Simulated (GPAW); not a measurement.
# A Pt chain with a P atom on top of one atom: relaxation, then transmission at several levels

How well does a Pt chain with a P atom on top of one atom conduct once its atoms have relaxed, and how much do cheaper levels lose?

Program: GPAW 26.7.0. Level of theory: GPAW LCAO, PAW setups; relaxation of the junction within the symmetry of its start, lead ends held, in the first sound run; inputs show where later runs differ. Results are calculated unless marked as measured.

## (1) The starting structure

The cell holds 18 atoms: 17 Pt and 1 P. Cell: a = 9.000 Å, b = 9.000 Å, c = 40.800 Å, α = 90.0°, β = 90.0°, γ = 90.0°. Regions: left lead, 8 atoms (8 Pt); channel, 2 atoms (1 Pt and 1 P); right lead, 8 atoms (8 Pt). Vacuum lies along a and b. The structure is stacked along c, and the current runs across the ab planes.

## (2) Relaxing the atoms

Transmission follows bond lengths closely, so the atoms between the held lead ends are relaxed first, within whatever symmetry the start has.

The input, run.py:

```python
import json
from ase import Atoms
from ase.constraints import FixAtoms
from ase.optimize import BFGS
from gpaw import GPAW, FermiDirac

device = Atoms(
    ['Pt', 'Pt', 'Pt', 'Pt', 'Pt', 'Pt', 'Pt', 'Pt', 'Pt', 'P', 'Pt', 'Pt', 'Pt', 'Pt', 'Pt', 'Pt', 'Pt', 'Pt'],
    positions=[
        [4.50000, 4.50000, 1.20000],
        [4.50000, 4.50000, 3.60000],
        [4.50000, 4.50000, 6.00000],
        [4.50000, 4.50000, 8.40000],
        [4.50000, 4.50000, 10.80000],
        [4.50000, 4.50000, 13.20000],
        [4.50000, 4.50000, 15.60000],
        [4.50000, 4.50000, 18.00000],
        [4.50000, 4.50000, 20.40000],
        [6.61190, 4.50000, 20.40000],
        [4.50000, 4.50000, 22.80000],
        [4.50000, 4.50000, 25.20000],
        [4.50000, 4.50000, 27.60000],
        [4.50000, 4.50000, 30.00000],
        [4.50000, 4.50000, 32.40000],
        [4.50000, 4.50000, 34.80000],
        [4.50000, 4.50000, 37.20000],
        [4.50000, 4.50000, 39.60000]],
    cell=[[9.0, 0.0, 0.0], [0.0, 9.0, 0.0], [0.0, 0.0, 40.8]],
    pbc=True)

device.set_constraint(FixAtoms([0, 1, 2, 3, 4, 5, 6, 11, 12, 13, 14, 15, 16, 17]))
device.calc = GPAW(mode='lcao', basis='dzp', xc='PBE', h=0.18,
                   kpts={'size': (1, 1, 2), 'gamma': True},
                   symmetry={'tolerance': 1e-3, 'extra_ids': [1, 1, 1, 1, 1, 1, 1, 0, 0, 0, 0, 1, 1, 1, 1, 1, 1, 1]},
                   occupations=FermiDirac(0.1), maxiter=250,
                   mixer=dict(beta=0.1, nmaxold=8, weight=100.0),
                   convergence=dict(density=0.0001), txt='relax.txt')
path = []
opt = BFGS(device, maxstep=0.15)
opt.attach(lambda: path.append((device.get_potential_energy(), device.positions.tolist(), device.get_forces().tolist())))
relaxed = bool(opt.run(fmax=0.05, steps=50))
json.dump(dict(relaxed=relaxed, path=path, positions=device.positions.tolist(), moments=device.get_magnetic_moments().tolist(),
               forces=device.get_forces(apply_constraint=False).tolist()), open('result.json', 'w'))
```

Run with:

```
OMP_NUM_THREADS=1 OPENBLAS_NUM_THREADS=1 python run.py
```

Output:

```text
Step          Energy          fmax
BFGS:    0      -55.310717        1.221897
BFGS:    1      -55.351179        0.781227
BFGS:    2      -55.402063        0.729015
BFGS:    3      -55.439985        1.179291
BFGS:    4      -55.587854        3.286521
BFGS:    5      -55.771044        4.502937
BFGS:    6      -56.006473        4.819511
BFGS:    7      -56.333927        3.995124
BFGS:    8      -56.789034        2.506094
BFGS:    9      -57.172090        1.258727
BFGS:   10      -57.328444        1.508154
BFGS:   11      -57.379171        0.498523
BFGS:   12      -57.387008        0.239715
BFGS:   13      -57.389155        0.201548
BFGS:   14      -57.253000        1.737515
BFGS:   15      -57.392348        0.608738
[...]
BFGS:   22      -57.532671        1.070762
BFGS:   23      -57.561638        1.019877
BFGS:   24      -57.587132        0.898279
BFGS:   25      -57.609500        0.496864
BFGS:   26      -57.617385        0.225463
BFGS:   27      -57.619268        0.179037
BFGS:   28      -57.622791        0.115466
BFGS:   29      -57.623513        0.039774
```

Wall time 61 min (1 thread of Arm Neoverse V1, shared host); peak memory 2.1 GiB.

Relaxation path (22 of 30):

```
step  energy less that of the first step (eV)  largest force (eV/Å)
   1                                   0.0000                1.2219
   2                                  -0.0414                0.7812
   4                                  -0.1359                1.1793
   5                                  -0.2887                3.2865
   7                                  -0.7105                4.8195
   8                                  -1.0369                3.9951
   9                                  -1.4860                2.5061
  11                                  -2.0241                1.5082
  12                                  -2.0713                0.4985
  13                                  -2.0780                0.2397
  15                                  -1.9358                1.7375
  16                                  -2.0822                0.6087
  18                                  -2.0907                0.4077
  19                                  -2.0972                0.4796
  20                                  -2.1286                0.7720
  22                                  -2.1959                1.0270
  23                                  -2.2310                1.0708
  24                                  -2.2632                1.0199
  26                                  -2.3165                0.4969
  27                                  -2.3250                0.2255
  29                                  -2.3298                0.1155
  30                                  -2.3298                0.0398
```

The atoms that moved most (Å):

```
atom      dx     dy      dz  length
 Pt9  -1.730  0.000   0.000   1.730
 P10  -1.629  0.000   0.000   1.629
 Pt8  -0.283  0.000   0.185   0.338
Pt11  -0.283  0.000  -0.185   0.338
```

The relaxation lowered the energy of the cell by 2.33 eV (energies extrapolated to zero smearing; the optimiser's log prints free energies). The largest force left on a free atom is 0.040 eV/Å.

## (3) GPAW, dzp

Localised orbitals split the wire into layers that couple to their neighbours alone, which is what the Green's function method needs; double zeta with polarisation is the usual level for numbers.

This step: GPAW LCAO, PAW setups; Landauer transmission from Green's functions with principal layers (ASE), zero bias (GPAW 26.7.0).

The input, run.py:

```python
import json
import numpy as np
from ase import Atoms
from ase.transport.calculators import TransportCalculator
from gpaw import GPAW, FermiDirac
from gpaw.lcao.tools import get_lcao_hamiltonian
from scipy.linalg import eigh

# The junction with lead layers at both ends, along the third cell vector
device = Atoms(
    ['Pt', 'Pt', 'Pt', 'Pt', 'Pt', 'Pt', 'Pt', 'Pt', 'Pt', 'P', 'Pt', 'Pt', 'Pt', 'Pt', 'Pt', 'Pt', 'Pt', 'Pt'],
    positions=[
        [4.50000, 4.50000, 1.20000],
        [4.50000, 4.50000, 3.60000],
        [4.50000, 4.50000, 6.00000],
        [4.50000, 4.50000, 8.40000],
        [4.50000, 4.50000, 10.80000],
        [4.50000, 4.50000, 13.20000],
        [4.50000, 4.50000, 15.60000],
        [4.21704, 4.50000, 18.18526],
        [2.76978, 4.50000, 20.40000],
        [4.98266, 4.50000, 20.40000],
        [4.21704, 4.50000, 22.61474],
        [4.50000, 4.50000, 25.20000],
        [4.50000, 4.50000, 27.60000],
        [4.50000, 4.50000, 30.00000],
        [4.50000, 4.50000, 32.40000],
        [4.50000, 4.50000, 34.80000],
        [4.50000, 4.50000, 37.20000],
        [4.50000, 4.50000, 39.60000]],
    cell=[[9.0, 0.0, 0.0], [0.0, 9.0, 0.0], [0.0, 0.0, 40.8]],
    pbc=True)

# One principal layer of the lead: the first 5 atoms of the device
lead = Atoms(
    ['Pt', 'Pt', 'Pt', 'Pt', 'Pt'],
    positions=[
        [4.50000, 4.50000, 1.20000],
        [4.50000, 4.50000, 3.60000],
        [4.50000, 4.50000, 6.00000],
        [4.50000, 4.50000, 8.40000],
        [4.50000, 4.50000, 10.80000]],
    cell=[[9.0, 0.0, 0.0], [0.0, 9.0, 0.0], [0.0, 0.0, 12.0]],
    pbc=True)

settings = dict(mode='lcao', basis='dzp', xc='PBE', h=0.2,
                occupations=FermiDirac(0.1), maxiter=250,
                mixer=dict(beta=0.1, nmaxold=8, weight=100.0),
                convergence=dict(density=0.0001))
energies = np.arange(-2, 2 + 1e-9, 0.025)
eta = 0.0001
n1, n2 = 1, 1
# k and -k transmit alike, so half of the mesh across the current serves
mesh = [(i, j) for i in range(n1) for j in range(n2) if (i, j) <= (-i % n1, -j % n2)]
weights = np.array([1 if (i, j) == (-i % n1, -j % n2) else 2 for i, j in mesh]) / (n1 * n2)

# [... helper functions left out ...]
fermi_lead = ground_state(lead, (1, 1, 10), 'lead.txt')
fermi_device = ground_state(device, (1, 1, 2), 'device.txt')
# [... loop over the mesh left out, but for ...]
        # Shift the lead onto the potential of the device's first layer
        shift = ((H[:, 0, 0] - H0[:, 0, 0]) / S0[0, 0]).real.mean()
# [...]
kT = 8.617333e-5 * 300
bias = [0.1, 0.2, 0.5, 1.0, 1.5, 2.0]
# [... integrals and printing left out ...]
```

Output:

```text
basis functions: device 472, principal layer 135
Fermi level: lead -4.5367 eV, device -4.3891 eV; lead shifted by -0.0008 eV
largest coupling past the next layer 8.09e-06 eV, largest misfit of the first layer 0.167 eV
  E-E_F (eV)   T (one spin)  [channel counts left out]
    -2.000    9.7189e-01
    -1.975    9.6449e-01
    -1.950    9.5865e-01
    -1.925    9.5407e-01
    -1.900    9.5050e-01
    -1.875    9.4766e-01
    -1.850    9.4528e-01
    -1.825    9.4309e-01
    -1.800    9.4078e-01
    -1.775    9.3801e-01
    -1.750    9.3440e-01
    -1.725    9.2948e-01
    -1.700    9.2271e-01
    -1.675    9.1340e-01
    -1.650    9.0069e-01
    -1.625    8.8354e-01
[...]
1.825    6.5141e-01
     1.850    6.4150e-01
     1.875    6.3155e-01
     1.900    6.2159e-01
     1.925    6.1167e-01
     1.950    6.0188e-01
     1.975    5.9235e-01
     2.000    5.8330e-01
conductance at 300 K: 2.4156 G0 a cell; thermopower 1.955 uV/K
current from the zero-bias T(E) at 0.1 V: 18.716 uA
current from the zero-bias T(E) at 0.2 V: 37.429 uA
current from the zero-bias T(E) at 0.5 V: 93.522 uA
current from the zero-bias T(E) at 1.0 V: 187.34 uA
current from the zero-bias T(E) at 1.5 V: 273.32 uA
current from the zero-bias T(E) at 2.0 V: 346.76 uA
```

Elapsed: 4.2 min, on 1 thread; peak memory 1.6 GiB.

Numbers from this step:

- conductance: 2.416 G₀
- thermopower: 1.955 μV/K
- largest coupling past the next principal layer: 8.09e-6 eV
- largest misfit of the first principal layer: 0.1668 eV
- shift that aligns the lead: -8.36e-4 eV
- basis functions of the junction: 472
- basis functions of a principal layer: 135
- transmission at the Fermi level (one spin): 2.416

One spin. Table of transmission, zone mean by energy, zero at the Fermi level:

```
energy (eV)  transmission, zone mean
     -2.000                    0.972
     -1.800                    0.941
     -1.600                    0.861
     -1.550                     1.14
     -1.400                    0.666
     -1.200                     1.89
     -1.000                     2.54
     -0.800                     3.08
     -0.650                     3.12
     -0.600                     3.06
     -0.400                     2.99
     -0.200                     2.57
      0.000                     2.42
      0.200                     2.25
      0.400                     1.85
      0.600                     1.47
      0.800                    0.957
      1.000                    0.913
      1.200                    0.862
      1.400                    0.803
      1.600                    0.736
      1.800                    0.661
      2.000                    0.583
```

Not self-consistent under bias; the bias window is split evenly. Table of current through one cell, from the zero-bias transmission by bias:

```
bias (V)  current through one cell, from the zero-bias transmission (μA)
   0.100                                                            18.7
   0.200                                                            37.4
   0.500                                                            93.5
   1.000                                                             187
   1.500                                                             273
   2.000                                                             347
```

The transmission of the three most open eigenchannels by energy, zero at the Fermi level:

```
energy (eV)  channel 1  channel 2  channel 3
     -2.000      0.627      0.342    0.00236
     -1.900      0.660      0.288    0.00214
     -1.800      0.685      0.254    0.00202
     -1.700      0.695      0.226    0.00194
     -1.600      0.678      0.181    0.00144
     -1.500      0.613     0.0796     0.0758
     -1.400      0.429      0.172     0.0572
     -1.300      0.277      0.215      0.123
     -1.200      0.996      0.578      0.171
     -1.100      0.991      0.981      0.299
     -1.000      0.996      0.968      0.486
     -0.900      0.997      0.866      0.664
     -0.800      0.995      0.798      0.648
     -0.700      0.958      0.808      0.798
     -0.600      0.890      0.874      0.807
     -0.500      0.991      0.978      0.908
     -0.400      0.998      0.943      0.930
     -0.300      0.983      0.911      0.817
     -0.200      0.966      0.938      0.664
     -0.100      0.958      0.946      0.571
      0.000      0.968      0.925      0.518
      0.100      0.981      0.888      0.479
      0.200      0.992      0.810      0.443
      0.300      0.998      0.655      0.410
      0.400      0.998      0.466      0.381
      0.500      0.996      0.354      0.310
      0.600      0.992      0.306      0.170
      0.700      0.985      0.132     0.0379
      0.800      0.957     3.1e-7     2.5e-8
      0.900      0.935     3.1e-7    3.9e-11
      1.000      0.913     3.1e-7          0
      1.100      0.888     3.1e-7          0
      1.200      0.862     3.1e-7          0
      1.300      0.833     3.2e-7          0
      1.400      0.803     3.2e-7          0
      1.500      0.771     3.2e-7          0
      1.600      0.736     3.2e-7          0
      1.700      0.700     3.2e-7          0
      1.800      0.661     3.2e-7          0
      1.900      0.622     3.2e-7          0
      2.000      0.583     3.1e-7          0
```

Couplings past the next layer reach 8.1e-6 eV, small enough to drop; the matrix elements of the cell's first layer differ from the bulk lead's by up to 0.17 eV. That layer keeps its own values in the calculation, and only beyond it is the lead taken as perfect. The Fermi levels of lead and junction count from different zeros of potential, one for each periodic cell; with both set to zero, the small remaining shift is what aligns them. Without spin-orbit coupling, which is large for these atoms, channel counts and T are those of the scalar-relativistic bands. By hand: G = 2.416 × 77.48 μS = 187 μS, a resistance of 5.34 kΩ; at 0.1 V a linear junction would pass 18.7 μA, and the integral over the bias window gives 18.7 μA. Mott's formula, S = -(π²/3)(k_B²T/e) d ln T/dE, has the prefactor 7.33 μV/K·eV at 300 K; T = 2.430 at -0.025 eV and 2.401 at 0.025 eV give a slope of -0.245 per eV and S = 1.79 μV/K, beside 1.96 μV/K from the thermal integral, which interpolates the same grid.

## (4) GPAW, szp: basis = "szp(dzp)"

The second zeta is dropped, the polarisation orbitals stay.

Edit run.py of step 3 so:

```diff
@@ -45,3 +45,3 @@
 
-settings = dict(mode='lcao', basis='dzp', xc='PBE', h=0.2,
+settings = dict(mode='lcao', basis='szp(dzp)', xc='PBE', h=0.2,
                 occupations=FermiDirac(0.1), maxiter=250,
```

Output:

```text
basis functions: device 264, principal layer 75
Fermi level: lead -4.6629 eV, device -4.5069 eV; lead shifted by -0.0022 eV
largest coupling past the next layer 8.13e-06 eV, largest misfit of the first layer 0.160 eV
  E-E_F (eV)   T (one spin)  [channel counts left out]
    -2.000    1.0016e+00
    -1.975    9.9598e-01
    -1.950    9.9185e-01
    -1.925    9.8893e-01
    -1.900    9.8696e-01
    -1.875    9.8570e-01
    -1.850    9.8490e-01
    -1.825    9.8430e-01
    -1.800    9.8362e-01
    -1.775    9.8254e-01
    -1.750    9.8069e-01
    -1.725    9.7765e-01
    -1.700    9.7286e-01
    -1.675    9.6565e-01
    -1.650    9.5517e-01
    -1.625    9.4033e-01
[...]
1.825    6.1541e-01
     1.850    6.0552e-01
     1.875    5.9553e-01
     1.900    5.8544e-01
     1.925    5.7527e-01
     1.950    5.6502e-01
     1.975    5.5469e-01
     2.000    5.4432e-01
conductance at 300 K: 2.415 G0 a cell; thermopower 1.96 uV/K
current from the zero-bias T(E) at 0.1 V: 18.709 uA
current from the zero-bias T(E) at 0.2 V: 37.408 uA
current from the zero-bias T(E) at 0.5 V: 93.346 uA
current from the zero-bias T(E) at 1.0 V: 186.38 uA
current from the zero-bias T(E) at 1.5 V: 269.85 uA
current from the zero-bias T(E) at 2.0 V: 339.92 uA
```

It took 2.2 min on 1 thread; peak memory 1.5 GiB.

Numbers from this step:

```yaml
conductance: 2.415 G₀
thermopower: 1.960 μV/K
largest_coupling_past_the_next_principal_layer: 8.13e-6 eV
largest_misfit_of_the_first_principal_layer: 0.1602 eV
shift_that_aligns_the_lead: -0.002170 eV
basis_functions_of_the_junction: 264
basis_functions_of_a_principal_layer: 75
transmission_at_the_fermi_level_one_spin: 2.415
```

One spin. Transmission, zone mean against energy, zero at the Fermi level:

```
energy (eV)  transmission, zone mean
     -2.000                     1.00
     -1.900                    0.987
     -1.800                    0.984
     -1.700                    0.973
     -1.600                    0.920
     -1.500                    0.744
     -1.400                    0.638
     -1.300                    0.528
     -1.200                     1.82
     -1.100                     2.22
     -1.000                     2.41
     -0.900                     2.59
     -0.800                     2.95
     -0.700                     3.07
     -0.600                     3.12
     -0.500                     3.03
     -0.400                     2.99
     -0.350                     3.18
     -0.300                     2.86
     -0.200                     2.57
     -0.100                     2.48
      0.000                     2.42
      0.100                     2.35
      0.200                     2.23
      0.300                     2.01
      0.400                     1.78
      0.500                     1.57
      0.600                     1.33
      0.700                    0.959
      0.800                    0.934
      0.900                    0.909
      1.000                    0.884
      1.100                    0.857
      1.200                    0.828
      1.300                    0.798
      1.400                    0.767
      1.500                    0.734
      1.600                    0.700
      1.700                    0.663
      1.800                    0.625
      1.900                    0.585
      2.000                    0.544
```

Not self-consistent under bias; the bias window is split evenly. Table of current through one cell, from the zero-bias transmission by bias:

```
bias (V)  current through one cell, from the zero-bias transmission (μA)
   0.100                                                            18.7
   0.200                                                            37.4
   0.500                                                            93.3
   1.000                                                             186
   1.500                                                             270
   2.000                                                             340
```

Transmission of the three most open eigenchannels against energy, zero at the Fermi level:

```
energy (eV)  channel 1  channel 2  channel 3
     -2.000      0.651      0.349     9.1e-4
     -1.900      0.685      0.301     7.9e-4
     -1.800      0.710      0.273     7.4e-4
     -1.700      0.720      0.252     7.6e-4
     -1.600      0.706      0.213     8.6e-4
     -1.500      0.639      0.104     7.6e-4
     -1.400      0.491      0.109     0.0373
     -1.300      0.243      0.206     0.0780
     -1.200      0.971      0.542      0.171
     -1.100      0.979      0.967      0.210
     -1.000      0.988      0.974      0.371
     -0.900      0.998      0.869      0.555
     -0.800      0.994      0.796      0.632
     -0.700      0.976      0.797      0.780
     -0.600      0.896      0.872      0.767
     -0.500      0.993      0.973      0.911
     -0.400      0.998      0.948      0.908
     -0.300      0.976      0.910      0.820
     -0.200      0.961      0.953      0.653
     -0.100      0.969      0.941      0.564
      0.000      0.977      0.922      0.514
      0.100      0.987      0.886      0.473
      0.200      0.996      0.803      0.432
      0.300      0.998      0.618      0.392
      0.400      0.994      0.428      0.355
      0.500      0.990      0.315      0.263
      0.600      0.984      0.231      0.117
      0.700      0.959     5.6e-8     5.4e-8
      0.800      0.934     5.4e-8     5.9e-9
      0.900      0.909     5.5e-8    4.0e-12
      1.000      0.884     5.5e-8          0
      1.100      0.857     5.5e-8          0
      1.200      0.828     5.5e-8          0
      1.300      0.798     5.6e-8          0
      1.400      0.767     5.6e-8          0
      1.500      0.734     5.6e-8          0
      1.600      0.700     5.6e-8          0
      1.700      0.663     5.6e-8          0
      1.800      0.625     5.6e-8          0
      1.900      0.585     5.5e-8          0
      2.000      0.544     5.4e-8          0
```

The conductance equals that of the dzp run to 0.2 %.

(Part 1 of 2 ends here.)

[Logs are printed without paths, hosts, clocks, repeated set-up lines and the standing remarks that a program may print on its own settings, such as how far it seeks lower states.]

[Hosts, paths, dates, database ids (printed as entryN), source tags and the programs' standing remarks are cut or masked in the printed files.]
